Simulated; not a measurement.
# Simulated STM of Co(0001)-(2x1)-Ag surface alloy, part 3 of 3

What would an STM show on Co(0001)-(2x1)-Ag surface alloy at several biases?

Plane-wave DFT, PBE-D3(BJ), built-in PAW (the session's first sound run).

So far, work function, upper face (eV): step 2 (relaxing the slab) 4.85.

**3. Band densities for the images (continued)**

Level of this step: plane-wave DFT, PBE-D3(BJ), built-in PAW; Tersoff-Hamann images.

Band density in the ca plane at fractional y = 0.000, with atoms of Co and Ag within 0.2 Å of it.

Values in units of 1e-1 Å⁻³, 7 rows by 16 columns, each cell a mean:
```
0.1 0.2 0.1 0.9 1.5 0.1 0.1 2.2 1.4 0.1 0.0 0.0 0.0 0.0 0.0 0.0
0.1 0.3 0.3 0.1 0.1 0.2 0.3 0.2 0.2 0.1 0.0 0.0 0.0 0.0 0.0 0.0
0.1 0.2 0.2 0.6 1.0 0.1 0.2 0.1 0.3 0.1 0.0 0.0 0.0 0.0 0.0 0.0
0.1 0.1 0.1 2.3 4.1 0.1 0.1 0.1 0.6 0.2 0.0 0.0 0.0 0.0 0.0 0.0
0.1 0.3 0.2 0.3 0.4 0.2 0.3 0.1 0.1 0.1 0.0 0.0 0.0 0.0 0.0 0.0
0.1 0.3 0.3 0.2 0.2 0.2 0.2 0.2 0.2 0.1 0.0 0.0 0.0 0.0 0.0 0.0
0.1 0.1 0.1 1.6 2.7 0.1 0.1 4.1 2.3 0.1 0.0 0.0 0.0 0.0 0.0 0.0
```
Columns run along c (16.0 Å, from fractional 0.28 to 0.96 of the cell), rows up along a (5.0 Å). Atoms in or near the plane, at fractional coordinates: Co at (0.44, 0.00), Co at (0.44, 0.50), Co at (0.61, 0.00), Ag at (0.63, 0.50).

By hand: a state at energy E under a flat barrier decays with κ = 0.512 √(barrier in eV) Å⁻¹. For the window at +0.1 V the mean barrier is 4.87 − (+0.05) = 4.82 eV, so κ = 1.12 Å⁻¹ for states at the zone centre; the fit gives 1.14 Å⁻¹. It is larger, as for states with momentum along the surface, which decay faster.

Over the biases and setpoints the corrugation runs from 0.082 to 0.20 Å.

**4. The same run with other settings**

A run with a changed input: it repeats the earlier run that gave the images with kpoints.mp_grid.grid from [18, 30, 1] to [4, 7, 1]; its output block differs too.

input.yaml reads:

```yaml
crystal:
  lattice:
    - [5.02, 0.0, 0.0]
    - [1.255, 2.1737237635, 0.0]
    - [0.0, 0.0, 23.71083]
  atoms:
    - { symbol: Co, position: [0.33333333, 0.66666667, 0.3584859746], spin: 1.7 }
    - { symbol: Co, position: [0.83333333, 0.66666667, 0.3584859746], spin: 1.7 }
    - { symbol: Co, position: [0.0, 0.0, 0.444337461], spin: 1.7 }
    - { symbol: Co, position: [0.5, 0.0, 0.444337461], spin: 1.7 }
    - { symbol: Co, position: [0.3425085025, 0.6568282137, 0.5283074584], spin: 1.7 }
    - { symbol: Co, position: [0.83081214, 0.6684505372, 0.5270128655], spin: 1.7 }
    - { symbol: Co, position: [-0.0005695705, 0.0002018335, 0.6063607955], spin: 1.7 }
    - { symbol: Ag, position: [0.4995992614, -2.19433e-05, 0.6325394449] }
magnetization:
  spin_polarized: true
kpoints:
  mp_grid: { grid: [4, 7, 1] }
hamiltonian:
  xc: pbe
  dispersion: d3bj
scf:
  occupations: { method: fermi_dirac, width: 0.05 }
  convergence: { dr2_threshold: 1.0e-09 }
  n_extra_bands: 18
efield:
  axis: 3
  dipole_correction: true
  ramp_position: 0.97
  ramp_width: 0.06
output:
  band_densities: [{ e_range: [-0.5, 0] }, { e_range: [0, 0.5] }]
  write_potential: true
  write_density: true
  volumetric_format: npy
```

Command:

```bash
dft run input.yaml --threads 4 --pin off --max-ram 6144MiB --backend cpu --events-out ev --progress --plain --runs-dir out
```

Numbers of over 12 decimals in the logs are rounded to 6 here.

What it wrote:

```text
[...]
Crystal: 8 atoms, lattice volume = 258.735 Å³
Basis set: ecut = 420 eV, 5085 PW (Γ)
Bands: 87, of which v1, the nominal top of the filled ones, is band 69 counted from 1 (68 counted from 0)
Symmetry: 1 space group operations
k-points: 15 of 28 (time reversal used)
[...]
Starting moments: Σ|m| = 11.9 μB on 7 of 8 sites
[...]
SCF iter   1: F=—  HF=-43469.622128 eV  |F-HF|=—  |Δ(HF+E_count)|=         —  Δρ=5.39e-2 (↑2.88e-2 ↓5.39e-2)  dr2=4.85e1  dr2_m=2.18e0  M=12.635 μB ∫|m|=13.043 μB  β_m=1.00  ethr=3.10e-3  p=0.000 e·Å  D=2.15e-7 V/Å  ΔV_dip=-0.00 eV  dr2_dipole=9.59e0  V_vac-E_F(+/−)=6.90/6.90 eV  ⟨swp⟩=10.0  Hψ=12986  notcnv=0  defer=29
[...]
SCF iter  18: F=-43472.791000 eV  HF=-43472.791000 eV  |F-HF|=3.27e-10  |Δ(HF+E_count)|=  4.37e-11  Δρ=4.11e-7 (↑1.20e-7 ↓4.11e-7)  dr2=5.41e-10  dr2_m=5.65e-11  M=12.119 μB ∫|m|=13.318 μB  ethr=1.00e-12  p=0.005 e·Å  D=3.27e-3 V/Å  ΔV_dip=-0.08 eV  dr2_dipole=2.25e-14  V_vac-E_F(+/−)=4.89/4.97 eV  ⟨swp⟩=11.7  Hψ=10181  notcnv=0
SCF 1 converged in 18 iterations: F = -43472.791000 eV  dr2 = 5.41e-10
[...]
SCF converged after 18 iterations
Magnetization: 12.1192 μB (75.0596 up, 62.9404 down)
Absolute magnetization: 13.3219 μB (∫|ρ↑−ρ↓|, with the PAW one-centre terms)
[...]
Per-site moments (μB) at R_I (Å): [(1.847004, 1.030734), (1.848779, 1.030734), (1.794193, 1.006549), (1.765508, 1.002907), (1.791226, 0.980479), (1.742768, 0.980480), (1.761236, 0.980479), (0.036222, 1.035375)]
Free energy (F): -43472.791000 eV
[...]
Internal energy: -43472.713791 eV  (E = F + TS)
E sigma→0 (E₀):  -43472.752396 eV
Entropy (-TS):   -0.077209 eV (-9.651 meV/atom)
Fermi energy:    3.564676 eV
Dipole field:    D = 0.003267 V/Å  (p = 0.004671 e·Å, saw-weighted, corrected)
Work function:   Φ+ = 4.8915 eV   Φ− = 4.9689 eV
[...]
--- Band table (eV; the first three rows and the last of 30) ---
  k-point 0 ↑: bands = [... 65 lower, 2.2031, 2.2132, 2.3615, 2.3885, 2.5422, 2.5905, 2.6463, 2.7581, ... 14 higher]
  k-point 1 ↑: bands = [... 65 lower, 1.8731, 1.9387, 2.0987, 2.2436, 2.3274, 2.4463, 2.5442, 2.6120, ... 14 higher]
  k-point 2 ↑: bands = [... 65 lower, 2.0747, 2.1225, 2.1693, 2.1902, 2.2936, 2.4606, 2.5758, 2.7110, ... 14 higher]
  k-point 14 ↓: bands = [... 65 lower, 4.1921, 4.2522, 4.4105, 4.4909, 4.5904, 4.6614, 4.7099, 5.0914, ... 14 higher]
--- Band densities, each state counted as filled ---
  window                                       electrons  max residual (eV)  cut levels
  e_range: [-0.5, 0]                 0.821429 + 3.392857             2.9e-6           0
  e_range: [0, 0.5]                  0.535714 + 3.642857             5.3e-6           0
```

The job ended after 25 s (4 threads of Intel Xeon Platinum 8488C (Sapphire Rapids), shared host; peak memory 1.3 GiB).

| quantity | this run | earlier run | difference |
| --- | --- | --- | --- |
| work function, upper face (eV) | 4.891 | 4.866 | 0.025 |
| work function, lower face (eV) | 4.969 | 4.986 | -0.017 |
| dipole along the normal (e·Å) | 0.004671 | 0.007224 | -0.0026 |
| total moment (μB) | 12.12 | 11.79 | 0.33 |
| decay constant at -0.5 V (Å⁻¹) | 1.177 | 1.169 | 0.0085 |
| corrugation at -0.5 V, setpoint from 3.5 Å (Å) | 0.1851 | 0.1974 | -0.012 |
| corrugation at -0.5 V, setpoint from 3.5 Å, polarised tip (Å) | 0.1799 | 0.1888 | -0.0089 |
| decay constant at +0.5 V (Å⁻¹) | 1.101 | 1.125 | -0.024 |
| corrugation at +0.5 V, setpoint from 3.5 Å (Å) | 0.1285 | 0.08226 | 0.046 |

What moves beyond 0.01 in its unit (for the dipole 0.5 % and 5e-5 e·Å, for corrugations under 0.1 Å a tenth of their size): dipole along the normal (-0.00255 e·Å), total moment (+0.334 μB), corrugation at +0.5 V, setpoint from 3.5 Å (+0.0462 Å), work function, upper face (+0.0252 eV) and decay constant at +0.5 V (-0.0241 Å⁻¹), among others.

The change shows in the results, which are not taken further.

**5. Varying the input**

Another changed input: it repeats the earlier run that gave the images with kpoints.mp_grid.grid from [18, 30, 1] to [14, 24, 1]; its output block differs too.

Changes to input.yaml since step 4:

```diff
@@ -17,3 +17,3 @@
 kpoints:
-  mp_grid: { grid: [4, 7, 1] }
+  mp_grid: { grid: [14, 24, 1] }
 hamiltonian:
```

What it wrote:

```text
[...]
Crystal: 8 atoms, lattice volume = 258.735 Å³
Basis set: ecut = 420 eV, 5085 PW (Γ)
Bands: 87, of which v1, the nominal top of the filled ones, is band 69 counted from 1 (68 counted from 0)
Symmetry: 1 space group operations
k-points: 170 of 336 (time reversal used)
[...]
Starting moments: Σ|m| = 11.9 μB on 7 of 8 sites
[...]
SCF iter   1: F=—  HF=-43469.586412 eV  |F-HF|=—  |Δ(HF+E_count)|=         —  Δρ=5.37e-2 (↑2.86e-2 ↓5.37e-2)  dr2=4.83e1  dr2_m=2.16e0  M=12.636 μB ∫|m|=13.024 μB  β_m=1.00  ethr=3.10e-3  p=0.000 e·Å  D=2.15e-7 V/Å  ΔV_dip=-0.00 eV  dr2_dipole=9.63e0  V_vac-E_F(+/−)=6.90/6.90 eV  ⟨swp⟩=10.1  Hψ=146885  notcnv=0  defer=357
[...]
SCF iter  17: F=-43472.831050 eV  HF=-43472.831050 eV  |F-HF|=6.98e-10  |Δ(HF+E_count)|=   1.52e-9  Δρ=4.53e-7 (↑2.49e-7 ↓4.53e-7)  dr2=9.29e-10  dr2_m=7.87e-11  M=11.783 μB ∫|m|=13.056 μB  ethr=1.00e-12  p=0.007 e·Å  D=5.06e-3 V/Å  ΔV_dip=-0.12 eV  dr2_dipole=4.20e-11  V_vac-E_F(+/−)=4.87/4.98 eV  ⟨swp⟩=12.2  Hψ=127554  notcnv=0
SCF 1 converged in 17 iterations: F = -43472.831050 eV  dr2 = 9.29e-10
[...]
SCF converged after 17 iterations
Magnetization: 11.7828 μB (74.8914 up, 63.1086 down)
Absolute magnetization: 13.0603 μB (∫|ρ↑−ρ↓|, with the PAW one-centre terms)
[...]
Per-site moments (μB) at R_I (Å): [(1.818941, 1.030734), (1.818417, 1.030734), (1.744462, 1.006549), (1.713135, 1.002907), (1.736203, 0.980479), (1.687546, 0.980480), (1.743129, 0.980479), (0.030817, 1.035375)]
Free energy (F): -43472.831050 eV
[...]
Internal energy: -43472.761129 eV  (E = F + TS)
E sigma→0 (E₀):  -43472.796089 eV
Entropy (-TS):   -0.069921 eV (-8.740 meV/atom)
Fermi energy:    3.571249 eV
Dipole field:    D = 0.005067 V/Å  (p = 0.007245 e·Å, saw-weighted, corrected)
Work function:   Φ+ = 4.8650 eV   Φ− = 4.9851 eV
[...]
--- Band table (eV; the first three rows and the last of 340) ---
  k-point 0 ↑: bands = [... 65 lower, 2.2328, 2.2381, 2.3912, 2.4206, 2.5716, 2.6206, 2.6630, 2.7865, ... 14 higher]
  k-point 1 ↑: bands = [... 65 lower, 2.1887, 2.2759, 2.2965, 2.4072, 2.5366, 2.5968, 2.7090, 2.7606, ... 14 higher]
  k-point 2 ↑: bands = [... 65 lower, 2.0705, 2.1946, 2.2661, 2.3709, 2.4527, 2.5783, 2.6180, 2.6334, ... 14 higher]
  k-point 169 ↓: bands = [... 65 lower, 4.1881, 4.2112, 4.4695, 4.4886, 4.6700, 4.7547, 4.7566, 5.7844, ... 14 higher]
--- Band densities, each state counted as filled ---
  window                                       electrons  max residual (eV)  cut levels
  e_range: [-0.5, 0]                 0.633929 + 3.404762             3.9e-6           0
  e_range: [0, 0.5]                  0.645833 + 3.630952             9.1e-5           0
```

Run time: 4.4 min. Hardware: 4 threads; peak memory 4.4 GiB.

| quantity | this run | earlier run | difference |
| --- | --- | --- | --- |
| work function, upper face (eV) | 4.865 | 4.866 | -0.0013 |
| work function, lower face (eV) | 4.985 | 4.986 | -9.3e-4 |
| dipole along the normal (e·Å) | 0.007245 | 0.007224 | 2.1e-5 |
| total moment (μB) | 11.78 | 11.79 | -0.0026 |
| decay constant at -0.5 V (Å⁻¹) | 1.169 | 1.169 | 3.9e-4 |
| corrugation at -0.5 V, setpoint from 3.5 Å (Å) | 0.2007 | 0.1974 | 0.0033 |
| corrugation at -0.5 V, setpoint from 3.5 Å, polarised tip (Å) | 0.1930 | 0.1888 | 0.0042 |
| decay constant at +0.5 V (Å⁻¹) | 1.129 | 1.125 | 0.0041 |
| corrugation at +0.5 V, setpoint from 3.5 Å (Å) | 0.07919 | 0.08226 | -0.0031 |

Nothing in the table moves by 0.01 in its unit (for the dipole 0.5 % and 5e-5 e·Å).

The change did no harm here.

**6. Summary of results**

```
work function                                                         : 4.87 eV
filled states, sample bias -0.1 V, setpoint the mean density at 3.5 Å : corrugation 0.19 Å, highest over Ag
filled states, sample bias -0.5 V, setpoint the mean density at 3.5 Å : corrugation 0.20 Å, highest over Ag
filled states, sample bias -1 V, setpoint the mean density at 3.5 Å   : corrugation 0.20 Å, highest over Ag
empty states, sample bias +0.1 V, setpoint the mean density at 3.5 Å  : corrugation 0.14 Å, highest over Ag
empty states, sample bias +0.5 V, setpoint the mean density at 3.5 Å  : corrugation 0.082 Å, highest over Ag
empty states, sample bias +1 V, setpoint the mean density at 3.5 Å    : corrugation 0.14 Å, highest over Ag
```

What this shows: The bright spots lie over Ag in the filled states and over Ag in the empty states, with corrugations from 0.082 to 0.20 Å. Between 3 and 5 Å the density falls as exp(−2κz) with κ from 1.10 to 1.19 Å⁻¹, so the current drops by a factor of 9.1 to 11 per ångström. A spin-polarised tip changes the corrugation; over all biases run the largest change is from 0.082 to 0.11 Å. Windows of 0.1 eV or less hold few states of the mesh, so their images are sensitive to sampling. The Tersoff-Hamann model takes an s-wave tip and leaves out forces between tip and sample. The in-plane cell was held at the value typed in, not relaxed. The magnetic order is the one reached from the typed start; other orders were not compared. Spin-orbit coupling is left out, which matters for the bands of elements this heavy.

[Logs are printed without paths, hosts, clocks, repeated set-up lines and the standing remarks that a program may print on its own settings, such as how far it seeks lower states.]

[Hosts, paths, dates, database ids (printed as entryN), source tags and the programs' standing remarks are cut or masked in the printed files.]
